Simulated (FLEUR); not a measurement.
# Anisotropy, exchange couplings and spiral energies of free-standing triangular Ni monolayer, spacing 2.629 A with FLEUR

Aim: the anisotropy, exchange couplings and spiral energies of free-standing triangular Ni monolayer, spacing 2.629 A from single passes in the potential of one collinear state.

Calculated with FLEUR MaX-R8.1; LDA (VWN); all-electron FLAPW film, Dirac cores, scalar-relativistic bands.

## (1) The starting structure

The cell holds 1 atom: 1 Ni. Cell: a = 2.629 Å, b = 2.629 Å, c = 14.000 Å, α = 90.0°, β = 90.0°, γ = 120.0°. Model lattice. Vacuum lies along c.

## (2) Reference state

The force theorems are single passes in this state's potential, so it has to be converged first.

No symmetry is used, so that later steps may turn the spins freely; k and −k are joined. FLEUR takes the sheet as a true film: the images along c are dropped, heights are typed in bohr, and the vacuum on both sides is semi-infinite. inpgen writes inp.xml from crystal.txt; cutoffs, mixing, functional, smearing and local orbitals are then set in the file. The k list scf (kpts.xml, not shown) is a Γ-centred 14×14×1 mesh; where the ranks do not divide the number of points, some are split in two of half the weight.

Contents of inp.xml:

```
<?xml version="1.0" encoding="UTF-8" standalone="no"?>
<fleurInput fleurInputVersion="0.39">
   <comment>
      Ni
   </comment>
   <calculationSetup>
      <cutoffs Kmax="3.6" Gmax="10.8" GmaxXC="10.8" numbands="0"/>
      <scfLoop itmax="120" minDistance="0.00002" maxIterBroyd="15" imix="Anderson" alpha="0.03" precondParam="0.0" spinf="2.0" sdNocoIR="T"/>
      <coreElectrons ctail="F" frcor="F" kcrel="0" coretail_lmax="0"/>
      <xcFunctional name="vwn" relativisticCorrections="F"/>
      <magnetism jspins="2" l_noco="F" l_ss="F">
         <qss>0.0 0.0 0.0</qss>
         <mtNocoParams l_mperp="F" l_mtNocoPot="F" l_relaxSQA="F" mag_mixing_scheme="0" mix_RelaxWeightOffD="1.0" l_constrained="F" mix_constr="1.0"/>
         <sourceFreeMag l_sourceFree="F" l_scaleMag="F" mag_scale="1.0"/>
      </magnetism>
      <soc l_soc="F" theta="0.0" phi="0.0" spav="F"/>
      <expertModes spex="0" secvar="F"/>
      <geometryOptimization l_f="F" forcealpha="1.0" forcemix="BFGS" epsdisp="0.00001" epsforce="0.00001"/>
      <ldaU l_linMix="F" mixParam="0.05" spinf="1.0"/>
   </calculationSetup>
   <cell>
      <bzIntegration valenceElectrons="18.0" mode="hist" fermiSmearingEnergy="0.00183747">
         <kPointListSelection listName="scf"/>
         <xi:include xmlns:xi="http://www.w3.org/2001/XInclude" href="kpts.xml"> </xi:include>
      </bzIntegration>
      <xi:include xmlns:xi="http://www.w3.org/2001/XInclude" href="sym.xml"> </xi:include>
      <filmLattice scale="1.0" dVac="5.52" dTilda="8.02">
         <bravaisMatrixFilm>
            <row-1>    4.9680902144632473    -0.0000000540461672</row-1>
            <row-2>   -2.4840450604231075     4.3024923610255268</row-2>
         </bravaisMatrixFilm>
         <vacuumEnergyParameters vacuum="1" spinUp="-.25" spinDown="-.25"/>
         <vacuumEnergyParameters vacuum="2" spinUp="-.25" spinDown="-.25"/>
      </filmLattice>
   </cell>
   <atomSpecies>
      <species name="Nickel (Ni1.000" element="Ni" atomicNumber="28">
         <mtSphere radius="2.36" gridPoints="781" logIncrement="0.016"/>
         <atomicCutoffs lmax="8" lnonsphr="6"/>
         <electronConfig flipSpins="F">
            <coreConfig>(1s1/2) (2s1/2) (2p1/2) (2p3/2)</coreConfig>
            <valenceConfig>(3s1/2) (3p1/2) (3p3/2) (4s1/2) (3d3/2) (3d5/2)</valenceConfig>
            <stateOccupation state="(3d3/2)" spinUp="1.6" spinDown="1.6"/>
            <stateOccupation state="(3d5/2)" spinUp="2.9" spinDown="1.9"/>
         </electronConfig>
         <energyParameters s="4" p="4" d="3" f="4"/>
         <lo type="SCLO" l="0" n="3" eDeriv="0"/>
         <lo type="SCLO" l="1" n="3" eDeriv="0"/>
      </species>
   </atomSpecies>
   <atomGroups>
      <atomGroup species="Nickel (Ni1.000">
         <filmPos label="                   1">.0000000000 .0000000000 .0000000000</filmPos>
         <force calculate="T" relaxXYZ="TTT"/>
         <nocoParams  alpha="0.0" beta="0.0"/>
      </atomGroup>
   </atomGroups>
   <output dos="F" band="F" slice="F">
      <bandDOS minEnergy="-.5*Htr" maxEnergy="0.5*Htr" sigma="0.015" storeEVData="T"/>
      <plotting iplot="0" polar="F">
         <plot TwoD="T" vec1="  1.0  0.0  0.0" vec2="  0.0  1.0  0.0" vec3="  0.0  0.0  1.0" zero="  0.0  0.0 -0.5" file="plot"/>
      </plotting>
      <moessbauerParams electricFieldGradient="F" isomerShift="F" coreHyperfine="F" valenceHyperfine="F"/>
   </output>
</fleurInput>
```

Contents of crystal.txt:

```
Ni
&input film=T cartesian=F /
2.62900012324  -0.00000002860  0.00000000000
-1.31450003685  2.27678090757  0.00000000000
0.00000000000  0.00000000000  1.00000000000
1.8897261246
1.0 1.0 1.0

1
28 0.00000000000  0.00000000000  0.00000000000 : 1.000

&kpt div1=14 div2=14 div3=1 gamma=T /
```

Launch:

```sh
> OMP_NUM_THREADS=1 inpgen -f crystal.txt -nosym -noco > inpgen.log  # inp.xml is then edited as shown
> OMP_NUM_THREADS=1 mpirun -n 4 fleur_MPI > fleur.log
```

Output:

```text
Welcome to FLEUR        (www.flapw.de)
      MaX-Release 8.1          (www.max-centre.eu)

 ========== k-point set info ==========
 Selected k-point list: scf
 k-point list type: mesh
 0 x 0 x 0
 Number of k points: 100

 ------------Calculation Setup---------------------------
 Number of MPI-tasks      :            4
 Number of PE/node        :            4
 Number of OMP-threads    :            1
 k-points in parallel     :            4
 pe's per k-point         :            1
 No of k-point loops      :           25
 Eigenvalue solver        :       lapack
 Number of basis functions:          147
 Approximate size of matrices (H+S) per k-point:         0.001 GB
 --------------------------------------------------------
 Complex matrix made real
 Complex matrix made real
 Iteration:     1   Distance:      25.81073763 me/bohr^3
 Iteration:     2   Distance:      20.75958299 me/bohr^3
 Iteration:     3   Distance:       7.58410563 me/bohr^3
 Iteration:     4   Distance:       6.91547511 me/bohr^3
 Iteration:     5   Distance:       4.76238666 me/bohr^3
 Iteration:     6   Distance:       3.88302776 me/bohr^3
 Iteration:     7   Distance:       1.77850835 me/bohr^3
 Iteration:     8   Distance:       2.17244316 me/bohr^3
 Iteration:     9   Distance:       0.90038257 me/bohr^3
 Iteration:    10   Distance:       0.44464448 me/bohr^3
 Iteration:    11   Distance:       1.24437801 me/bohr^3
 Iteration:    12   Distance:       0.20061823 me/bohr^3
 Iteration:    13   Distance:       0.16211527 me/bohr^3
 Iteration:    14   Distance:       0.04536572 me/bohr^3
 Iteration:    15   Distance:       0.01251167 me/bohr^3
 Iteration:    16   Distance:       0.01201201 me/bohr^3
 Iteration:    17   Distance:       0.00828220 me/bohr^3
 Iteration:    18   Distance:       0.00434711 me/bohr^3
 Iteration:    19   Distance:       0.00053423 me/bohr^3
 Iteration:    20   Distance:       0.00071270 me/bohr^3
 Iteration:    21   Distance:       0.00016738 me/bohr^3
 Iteration:    22   Distance:       0.00006738 me/bohr^3
 Iteration:    23   Distance:       0.00011752 me/bohr^3
 Iteration:    24   Distance:       0.00003420 me/bohr^3
 Iteration:    25   Distance:       0.00000481 me/bohr^3

 ********************************************************************
 Run finished successfully
 Stop message:
   all done
 ********************************************************************

--- out.xml (last complete iteration) ---
<iteration numberForCurrentRun="   25" overallNumber="   25">
         <energyParameters units="Htr">
            <atomicEP atomType="1" spin="1" branch="4s" branchLowest="-3.97" branchHighest="1.00" value="-0.2651212706"/>
            <atomicEP atomType="1" spin="1" branch="4p" branchLowest="-2.52" branchHighest="1.57" value="-0.1108586959"/>
            <atomicEP atomType="1" spin="1" branch="3d" branchLowest="-9.99" branchHighest="-0.18" value="-0.2598660096"/>
            <atomicEP atomType="1" spin="1" branch="4f" branchLowest="-9.99" branchHighest="2.94" value="0.2185282115"/>
            <loAtomicEP atomType="1" spin="1" branch="3s" branchLowest="-35.89" branchHighest="-3.97" value="-3.9678860406"/>
            <loAtomicEP atomType="1" spin="1" branch="3p" branchLowest="-30.90" branchHighest="-2.52" value="-2.5284343474"/>
            <vacuumEP vacuum="1" spin="1" vzIR="-0.2397497145" vzInf="-0.0000234857" value="-0.2500234857"/>
            <vacuumEP vacuum="2" spin="1" vzIR="-0.2397497145" vzInf="-0.0000234857" value="-0.2500234857"/>
            <atomicEP atomType="1" spin="2" branch="4s" branchLowest="-3.92" branchHighest="1.02" value="-0.2620348998"/>
            <atomicEP atomType="1" spin="2" branch="4p" branchLowest="-2.48" branchHighest="1.59" value="-0.1098405317"/>
            <atomicEP atomType="1" spin="2" branch="3d" branchLowest="-9.99" branchHighest="-0.14" value="-0.2279018331"/>
            <atomicEP atomType="1" spin="2" branch="4f" branchLowest="-9.99" branchHighest="2.96" value="0.2181243591"/>
            <loAtomicEP atomType="1" spin="2" branch="3s" branchLowest="-35.87" branchHighest="-3.92" value="-3.9274864998"/>
            <loAtomicEP atomType="1" spin="2" branch="3p" branchLowest="-30.89" branchHighest="-2.48" value="-2.4892468002"/>
            <vacuumEP vacuum="1" spin="2" vzIR="-0.2426598636" vzInf="-0.0000234857" value="-0.2500234857"/>
            <vacuumEP vacuum="2" spin="2" vzIR="-0.2426598636" vzInf="-0.0000234857" value="-0.2500234857"/>
         </energyParameters>
         <bandgap value="-0.0000000002" units="eV"/>
         <sumValenceSingleParticleEnergies value="-25.5063359219" units="Htr"/>
         <FermiEnergy value="-0.2079813938" units="Htr"/>
         <valenceDensity>
            <mtCharges spin="1">
               <mtCharge atomType="1" total="8.9273723" s="1.2251417" p="3.0901917" d="4.6057902" f="0.0046664"/>
            </mtCharges>
            <mtCharges spin="2">
               <mtCharge atomType="1" total="7.9675262" s="1.2225784" p="3.0979977" d="3.6407015" f="0.0047454"/>
            </mtCharges>
            <spinDependentCharge spin="1" total="9.4637844" interstitial="0.4630766" mtSpheres="8.9273723" vacuum1="0.0366678" vacuum2="0.0366678"/>
            <spinDependentCharge spin="2" total="8.5362158" interstitial="0.4854763" mtSpheres="7.9675262" vacuum1="0.0416067" vacuum2="0.0416067"/>
            <totalCharge value="18.0000002074"/>
         </valenceDensity>
         <coreStates atomType="     1" atomicNumber=" 28" spin="1" kinEnergy="    675.2876212686" eigValSum="   -429.6115517751" lostElectrons=" 0.000000">
            <state n="1" l="0" j="0.5" energy="-300.9924099784" weight="1.0000000000"/>
            <state n="2" l="0" j="0.5" energy="-35.8926913578" weight="1.0000000000"/>
            <state n="2" l="1" j="0.5" energy="-31.3360883619" weight="1.0000000000"/>
            <state n="2" l="1" j="1.5" energy="-30.6951810385" weight="2.0000000000"/>
         </coreStates>
         <coreStates atomType="     1" atomicNumber=" 28" spin="2" kinEnergy="    675.4768250887" eigValSum="   -429.5388992976" lostElectrons=" 0.000000">
            <state n="1" l="0" j="0.5" energy="-300.9921712954" weight="1.0000000000"/>
            <state n="2" l="0" j="0.5" energy="-35.8708105028" weight="1.0000000000"/>
            <state n="2" l="1" j="0.5" energy="-31.3195702579" weight="1.0000000000"/>
            <state n="2" l="1" j="1.5" energy="-30.6781736207" weight="2.0000000000"/>
         </coreStates>
         <allElectronCharges>
            <spinDependentCharge spin="1" total="14.4637844" interstitial="0.4630766" mtSpheres="13.9273723" vacuum1="0.0366678" vacuum2="0.0366678"/>
            <spinDependentCharge spin="2" total="13.5362158" interstitial="0.4854763" mtSpheres="12.9675262" vacuum1="0.0416067" vacuum2="0.0416067"/>
            <totalCharge value="28.0000002075"/>
         </allElectronCharges>
         <magneticMomentsInMTSpheres units="muBohr">
            <globalMagMoment atomType="1" vec="0.00000   0.00000   0.95985"/>
            <localMagMoment atomType="1" vec="0.00000   0.00000   0.95985"/>
         </magneticMomentsInMTSpheres>
         <moessbauerParams unitsHFF="kG" unitsIS="e/bohr^3" unitsEFG="Htr/bohr^2">
         </moessbauerParams>
         <totalEnergy value="    -1518.3304043316" units="Htr">
            <sumOfEigenvalues value="     -884.6567869946">
               <coreElectrons value="-859.1504510727"/>
               <valenceElectrons value="-25.5063359219"/>
            </sumOfEigenvalues>
            <densityCoulombPotentialIntegral value="-2345.5082985216"/>
            <densityEffectivePotentialIntegral value="-2426.2766510719"/>
            <chargeDenXCDenIntegral value="-61.0071077872"/>
            <FockExchangeEnergyValence value="0.0000000000"/>
            <FockExchangeEnergyCore value="0.0000000000"/>
            <atomTypeDependentContributions atomType="1">
               <electronNucleiInteractionDifferentMTs value="1821.6679408312"/>
               <MadelungTerm value="-4.5210705297"/>
            </atomTypeDependentContributions>
            <tkbTimesEntropy value="0.0012093942"/>
            <freeEnergy value="-1518.3316137259"/>
            <extrapolationTo0K value="-1518.3310090288"/>
         </totalEnergy>
         <densityConvergence units="me/bohr^3">
            <chargeDensity spin="1" distance="0.0000002531"/>
            <chargeDensity spin="2" distance="0.0000046032"/>
            <overallChargeDensity distance="0.0000044006"/>
            <spinDensity distance="0.0000048106"/>
         </densityConvergence>
      </iteration>
```

Wall time 44 s (4 MPI ranks of AMD EPYC 7R13 (Zen 3), shared host); peak memory 0.5 GiB; 2.9 min of CPU time.

Numbers from this step:

```
free energy    : -41315.9080 eV
magnetization  : 0.9276 μB
final state    : ferromagnetic
largest moment : 0.9598 μB
```

After 25 cycles the largest moment stands at 0.960 μB.

## (3) Anisotropy by the force theorem

Anisotropy is a small difference, so it is taken from sums over occupied states at a frozen potential, where most errors cancel.

One pass with spin–orbit coupling for each direction, from the saved density. Inversion lets half of the mesh serve, which the program's warning doesn't know. The k list mae (kpts.xml, not shown) is a Γ-centred 28×28×1 mesh.

inp.xml, as its differences from that of step 2:

```diff
@@ -6,4 +6,4 @@
    <calculationSetup>
-      <cutoffs Kmax="3.6" Gmax="10.8" GmaxXC="10.8" numbands="0"/>
-      <scfLoop itmax="120" minDistance="0.00002" maxIterBroyd="15" imix="Anderson" alpha="0.03" precondParam="0.0" spinf="2.0" sdNocoIR="T"/>
+      <cutoffs Kmax="3.6" Gmax="10.8" GmaxXC="10.8" numbands="42"/>
+      <scfLoop itmax="1" minDistance="0.00002" maxIterBroyd="15" imix="Anderson" alpha="0.03" precondParam="0.0" spinf="2.0" sdNocoIR="T"/>
       <coreElectrons ctail="F" frcor="F" kcrel="0" coretail_lmax="0"/>
@@ -15,3 +15,3 @@
       </magnetism>
-      <soc l_soc="F" theta="0.0" phi="0.0" spav="F"/>
+      <soc l_soc="T" theta="0.0" phi="0.0" spav="F"/>
       <expertModes spex="0" secvar="F"/>
@@ -22,3 +22,3 @@
       <bzIntegration valenceElectrons="18.0" mode="hist" fermiSmearingEnergy="0.00183747">
-         <kPointListSelection listName="scf"/>
+         <kPointListSelection listName="mae"/>
          <xi:include xmlns:xi="http://www.w3.org/2001/XInclude" href="kpts.xml"> </xi:include>
@@ -64,2 +64,5 @@
    </output>
+   <forceTheorem>
+      <MAE theta="0.0 1.5707963 1.5707963 0.7853982" phi="0.0 0.0 1.5707963 0.0"/>
+   </forceTheorem>
 </fleurInput>
```

Launch:

```sh
> OMP_NUM_THREADS=1 mpirun -n 4 fleur_MPI -warn_only > fleur.log
```

Output:

```text
[banner, memory and clock lines left out]
Welcome to FLEUR        (www.flapw.de)
      MaX-Release 8.1          (www.max-centre.eu)
************FLEUR-Warning*****************
Error message: k-point set is not compatible to missing time-reversal symmetry in calculation.
Error occurred in subroutine: gen_bz
Error from PE:0/4
Other PEs with error messages:
     1-k-point set is not compatible to missing time-reversal symmetry in calculation.
     2-k-point set is not compatible to missing time-reversal symmetry in calculation.
*****************************************
************FLEUR-Warning*****************
Error message: k-point set is not compatible to missing time-reversal symmetry in calculation.
Error occurred in subroutine: gen_bz
Error from PE:2/4
*****************************************

 ========== k-point set info ==========
 Selected k-point list: mae
 k-point list type: mesh
 0 x 0 x 0
 Number of k points: 396

 [... set-up left out ...]
 ********************************************************************
 Run finished successfully
 Stop message:
   Forcetheorem MAE
 ********************************************************************

--- out.xml (force theorem) ---
<Forcetheorem_MAE Angles="4" units="Htr">
            <Angle theta="0.0000000" phi="0.0000000" ev-sum="-25.507206645"/>
            <Angle theta="1.5707963" phi="0.0000000" ev-sum="-25.507313952"/>
            <Angle theta="1.5707963" phi="1.5707963" ev-sum="-25.507313908"/>
            <Angle theta="0.7853982" phi="0.0000000" ev-sum="-25.507260978"/>
         </Forcetheorem_MAE>
```

Wall time 18 s (4 MPI ranks); peak memory 0.45 GiB.

Anisotropy energies, by row:

```csv
axis,x,y,z,band energy less the first axis' (meV a cell)
z,0,0,1,0
x,1,0,0,-2.92
y,0,1,0,-2.919
45 degrees from z toward x,0.7071,0,0.7071,-1.478
```

Shape anisotropy is not in these numbers.

## (4) Cone spirals

A wider cone gives larger energy differences but is a harder test of the force theorem; spirals of any q fit in this cell.

All spins tilt by 45° and precess with wavevector q. The points are the irreducible ones of a 6×6×1 mesh. The k list spirals (kpts.xml, not shown) is a Γ-centred 24×24×1 mesh.

inp.xml, as its differences from that of step 3:

```diff
@@ -6,3 +6,3 @@
    <calculationSetup>
-      <cutoffs Kmax="3.6" Gmax="10.8" GmaxXC="10.8" numbands="42"/>
+      <cutoffs Kmax="3.6" Gmax="10.8" GmaxXC="10.8" numbands="0"/>
       <scfLoop itmax="1" minDistance="0.00002" maxIterBroyd="15" imix="Anderson" alpha="0.03" precondParam="0.0" spinf="2.0" sdNocoIR="T"/>
@@ -10,3 +10,3 @@
       <xcFunctional name="vwn" relativisticCorrections="F"/>
-      <magnetism jspins="2" l_noco="F" l_ss="F">
+      <magnetism jspins="2" l_noco="T" l_ss="T">
          <qss>0.0 0.0 0.0</qss>
@@ -15,3 +15,3 @@
       </magnetism>
-      <soc l_soc="T" theta="0.0" phi="0.0" spav="F"/>
+      <soc l_soc="F" theta="0.0" phi="0.0" spav="F"/>
       <expertModes spex="0" secvar="F"/>
@@ -22,3 +22,3 @@
       <bzIntegration valenceElectrons="18.0" mode="hist" fermiSmearingEnergy="0.00183747">
-         <kPointListSelection listName="mae"/>
+         <kPointListSelection listName="spirals"/>
          <xi:include xmlns:xi="http://www.w3.org/2001/XInclude" href="kpts.xml"> </xi:include>
@@ -54,3 +54,3 @@
          <force calculate="T" relaxXYZ="TTT"/>
-         <nocoParams  alpha="0.0" beta="0.0"/>
+         <nocoParams  alpha="0.0" beta="0.7853982"/>
       </atomGroup>
@@ -65,3 +65,11 @@
    <forceTheorem>
-      <MAE theta="0.0 1.5707963 1.5707963 0.7853982" phi="0.0 0.0 1.5707963 0.0"/>
+      <spinSpiralDispersion>
+         <q>0.00000000 0.00000000 0.00000000</q>
+         <q>0.00000000 0.16666667 0.00000000</q>
+         <q>0.00000000 0.33333333 0.00000000</q>
+         <q>0.00000000 0.50000000 0.00000000</q>
+         <q>0.16666667 0.16666667 0.00000000</q>
+         <q>0.16666667 0.33333333 0.00000000</q>
+         <q>0.33333333 0.33333333 0.00000000</q>
+      </spinSpiralDispersion>
    </forceTheorem>
```

Output:

```text
[banner, memory and clock lines left out]
Welcome to FLEUR        (www.flapw.de)
      MaX-Release 8.1          (www.max-centre.eu)
 qss = 0 ; not a spin-spiral!

 ========== k-point set info ==========
 Selected k-point list: spirals
 k-point list type: mesh
 0 x 0 x 0
 Number of k points: 576

 [... set-up left out ...]
 ********************************************************************
 Run finished successfully
 Stop message:
   Forcetheorem:SpinSpiralDispersion
 ********************************************************************

--- out.xml (force theorem) ---
<Forcetheorem_SSDISP qvectors="7" units="Htr">
            <Entry q="1" ev-sum="-25.5062457"/>
            <Entry q="2" ev-sum="-25.5055645"/>
            <Entry q="3" ev-sum="-25.5047316"/>
            <Entry q="4" ev-sum="-25.5045663"/>
            <Entry q="5" ev-sum="-25.5048722"/>
            <Entry q="6" ev-sum="-25.5044808"/>
            <Entry q="7" ev-sum="-25.5046214"/>
         </Forcetheorem_SSDISP>
```

The job ended after 52 s (4 MPI ranks; peak memory 0.56 GiB; 3.5 min of CPU time).

Spiral energies, by row:

```csv
q1,q2,q3,band energy less that at q = 0 (meV a cell)
0,0,0,0
0,0.1667,0,18.54
0,0.3333,0,41.2
0,0.5,0,45.7
0.1667,0.1667,0,37.37
0.1667,0.3333,0,48.03
0.3333,0.3333,0,44.2
```

(Part 1 of 3 ends here.)

[Logs and program files are shortened in this print: banners, set-up blocks, solver, clock and traceback lines can be left out without a mark of their own.]

[Logs are printed without paths, hosts, clocks, repeated set-up lines and the standing remarks that a program may print on its own settings, such as how far it seeks lower states.]

[Hosts, paths, dates, database ids (printed as entryN), source tags and the programs' standing remarks are cut or masked in the printed files.]

[Where a cell is said to come from a database of computed structures, the database is the Materials Project.]
